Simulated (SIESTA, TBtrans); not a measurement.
# Transport through 19 atomic layers of Ge(001) between CoSi2(001) leads (relaxed at zero bias, lead layers held), part 3 of 3

A study of how the conductance of 19 atomic layers of Ge(001) between CoSi2(001) leads (relaxed at zero bias, lead layers held) changes with the level of theory. The current runs along the third cell vector; the first and last atoms are layers of the leads.

SIESTA 5.4.2 and TBtrans 5.4.2; PBE, numerical atomic orbitals (DZP), PseudoDojo norm-conserving files converted to PSML; other levels are named step by step (the session's first sound run).

So far, transmission at the Fermi level: step 5 (transmission at zero bias, case PBE, DZP, periodic) 0.0828. Also open channels of the lead: step 5 1.30.

### Step 7. Transmission at zero bias, case basis SZP

This step: PBE, numerical atomic orbitals (SZP), PseudoDojo norm-conserving files converted to PSML; Hamiltonian of the periodic cell between leads' self-energies (TBtrans 5.4.2).

File TBT.fdf:

```
TS.Voltage 0 eV
TBT.HS DEV.TSHS
%block TBT.k
  8 0 0 0.0
  0 8 0 0.0
  0 0 1 0.0
%endblock TBT.k
%block TBT.Contour.line
  from -1.02 eV to 1.02 eV
  delta 0.04 eV
  method mid-rule
%endblock TBT.Contour.line
TBT.T.Bulk true
TBT.DOS.Gf true
TBT.T.Eig 3
TBT.Elecs.Eta 0.0001 eV
%include DEV.fdf
```

Launch:

```console
OMP_NUM_THREADS=1 mpirun -n 4 tbtrans TBT.fdf > szp.tbt0.out
```

The program printed:

```text
[set-up: chosen lines alone; mixer, timer, moment and ruler lines and repeats of a warning are left out throughout]
                           *  WELCOME TO TBtrans  *
reinit: Reading from file TBT.fdf
reinit: System Label: DEV
tbt: Number of transport k-points = 34
tbt: Electronic temperature (reference)             =  300.0000 K
tbt: No applied bias
tbt:           >> Electrodes <<
tbt: >> Left
tbt:   Chemical shift                               =    0.000000 eV
tbt:   Electronic temperature                       =  300.000000 K
[...]
tbt:   Electronic temperature                       =  300.000000 K
tbt:   Electrode self-energy imaginary Eta          =  0.1000E-03 eV
ts:              >> TBtrans contour <<
 Left principal cell is perfect!
 Right principal cell is perfect!
Region (33): [A]-device
  [ 13 -- 45 ]
  [ 1 -- 12 ]
  [ 13 -- 19 ]
  [ 46 -- 57 ]
  [ 38 -- 45 ]
Region (7): [TRI] device region
tbt: [memory] sum of electrode and sparse: 21.984 MB
tbt: Estimated file size of DEV.TBT.nc: 4.388 MB
[...]
Currents (ensure entire Fermi function window):
Left -> Right, V [V] / I [A]:  0.00000     V /  0.00000     A
Left -> Right, V [V] / P [W]:  0.00000     V /  0.00000     W
```

Run time: 83 s. Hardware: 4 MPI ranks of Arm Neoverse V1, shared host; peak memory 0.26 GiB.

This step gave:

| Item | Value |
| --- | --- |
| transmission at the Fermi level | 0.07502 |
| conductance | 0.06878 G₀ |
| conductance per area | 3.66e13 S/m² |

One spin. Table of transmission by energy, zero at the Fermi level:

| energy (eV) | transmission |
| --- | --- |
| -1.000 | 0.150 |
| -0.960 | 0.168 |
| -0.880 | 0.150 |
| -0.840 | 0.151 |
| -0.800 | 0.136 |
| -0.720 | 0.164 |
| -0.680 | 0.169 |
| -0.640 | 0.156 |
| -0.600 | 0.199 |
| -0.560 | 0.158 |
| -0.520 | 0.143 |
| -0.440 | 0.0996 |
| -0.400 | 0.0859 |
| -0.360 | 0.0776 |
| -0.280 | 0.0780 |
| -0.240 | 0.0980 |
| -0.200 | 0.110 |
| -0.120 | 0.0750 |
| -0.080 | 0.0854 |
| -0.040 | 0.0903 |
| 0.000 | 0.0750 |
| 0.040 | 0.0506 |
| 0.080 | 0.0313 |
| 0.120 | 0.0195 |
| 0.200 | 0.0107 |
| 0.240 | 0.00798 |
| 0.280 | 0.00685 |
| 0.360 | 0.00808 |
| 0.400 | 0.00853 |
| 0.440 | 0.00972 |
| 0.520 | 0.0158 |
| 0.560 | 0.0200 |
| 0.640 | 0.0278 |
| 0.680 | 0.0298 |
| 0.720 | 0.0336 |
| 0.800 | 0.0572 |
| 0.840 | 0.0677 |
| 0.880 | 0.0841 |
| 0.920 | 0.0850 |
| 0.960 | 0.0668 |
| 1.000 | 0.0469 |

The conductance is 0.0688 G0, 8.3 % under that of the case PBE, DZP, periodic. The largest eigenchannels at the Fermi level pass 0.059, 0.015 and 0.0014 (means over the transverse mesh). A single transverse k-point gives 40 % of T at the Fermi level, so the value hangs on the mesh. Per area that is a resistance of 0.0274 Ω µm², or 25.9 fΩ m² once the contact resistance of the lead's 1.265 channels (thermal mean) is taken off.

### Step 8. The ladder of levels

This step: transmission of one junction over levels of basis, functional and code, with cost (SIESTA post-processed).

The levels are set side by side. They share one geometry, unless a row names other leads, so they differ by the settings that each row names.

Times from shared hosts. Ladder, by row:

```csv
level,program,"T at E_F, sum over listed spins",conductance (G0),r.m.s. of T(E) from the first row,"core-minutes, all zero-bias steps"
"PBE, DZP, periodic",TBtrans,0.08281,0.07503,0,138
basis SZP,TBtrans,0.07502,0.06878,0.01195,68.44
```

1e-10 stands for smaller values and for energies where a level's lead has no channel. Transmission against energy, zero at the Fermi level:

| energy (eV) | PBE, DZP, periodic | basis SZP |
| --- | --- | --- |
| -1.000 | 0.168 | 0.150 |
| -0.960 | 0.187 | 0.168 |
| -0.920 | 0.201 | 0.156 |
| -0.880 | 0.176 | 0.150 |
| -0.840 | 0.155 | 0.151 |
| -0.800 | 0.140 | 0.136 |
| -0.720 | 0.163 | 0.164 |
| -0.680 | 0.165 | 0.169 |
| -0.640 | 0.159 | 0.156 |
| -0.560 | 0.164 | 0.158 |
| -0.520 | 0.148 | 0.143 |
| -0.440 | 0.104 | 0.0996 |
| -0.400 | 0.0886 | 0.0859 |
| -0.360 | 0.0793 | 0.0776 |
| -0.280 | 0.0763 | 0.0780 |
| -0.240 | 0.0881 | 0.0980 |
| -0.200 | 0.118 | 0.110 |
| -0.120 | 0.0782 | 0.0750 |
| -0.080 | 0.0846 | 0.0854 |
| -0.040 | 0.0913 | 0.0903 |
| 0.000 | 0.0828 | 0.0750 |
| 0.040 | 0.0608 | 0.0506 |
| 0.080 | 0.0397 | 0.0313 |
| 0.120 | 0.0257 | 0.0195 |
| 0.200 | 0.0134 | 0.0107 |
| 0.240 | 0.0109 | 0.00798 |
| 0.280 | 0.0105 | 0.00685 |
| 0.360 | 0.0134 | 0.00808 |
| 0.400 | 0.0151 | 0.00853 |
| 0.440 | 0.0175 | 0.00972 |
| 0.520 | 0.0222 | 0.0158 |
| 0.560 | 0.0232 | 0.0200 |
| 0.640 | 0.0279 | 0.0278 |
| 0.680 | 0.0338 | 0.0298 |
| 0.720 | 0.0429 | 0.0336 |
| 0.800 | 0.0629 | 0.0572 |
| 0.840 | 0.0786 | 0.0677 |
| 0.880 | 0.0945 | 0.0841 |
| 0.960 | 0.0848 | 0.0668 |
| 1.000 | 0.0466 | 0.0469 |

### Step 9. Summary of results

```yaml
conductance_pbe_dzp_periodic: 0.0750 G₀
conductance_basis_szp: 0.0688 G₀
largest_force_component_left_on_a_free_atom_in_the_relaxation_shown_at_its_settings: 0.0920 eV/Å
```

The conductance is 0.0750 G0 by PBE, DZP, periodic and spans 0.0688 (basis SZP) to 0.0750 G0 (PBE, DZP, periodic) over the 2 levels of the ladder counted here; side tests aren't counted. So the choice hardly matters here. In the case PBE, DZP, periodic the junction passes 5.8 % of what the lead's channels allow. Among rungs that give a conductance the cost spans 68 to 138 core-minutes on shared hosts, where costs within about 30 % count as alike and the number of cycles enters too; among the ladder's rungs the cheapest within 10 % of the conductance by PBE, DZP, periodic is basis SZP, a match at the Fermi level that need not hold over the whole curve. In the case basis SZP T(E) doesn't run one way near the Fermi level; it lies from 0.031 to 0.090 within 0.08 eV. The transverse mesh and the energy step were not refined, so the conductance is not shown to be converged. The barrier is strained to the lead's lattice, with one termination and registry; semilocal functionals give it too small a gap. Of the session's 8 records, 1 is not shown: repeated electrode runs and relaxations, cycles of the same form as earlier ones, some side tests of settings, or summaries that rest on unsound runs.

[Logs are printed without paths, hosts, clocks, repeated set-up lines and the standing remarks that a program may print on its own settings, such as how far it seeks lower states.]

[Hosts, paths, dates, database ids (printed as entryN), source tags and the programs' standing remarks are cut or masked in the printed files.]

[The hand estimate by Mott's formula is printed only where it lies within 25 % of the full integral.]
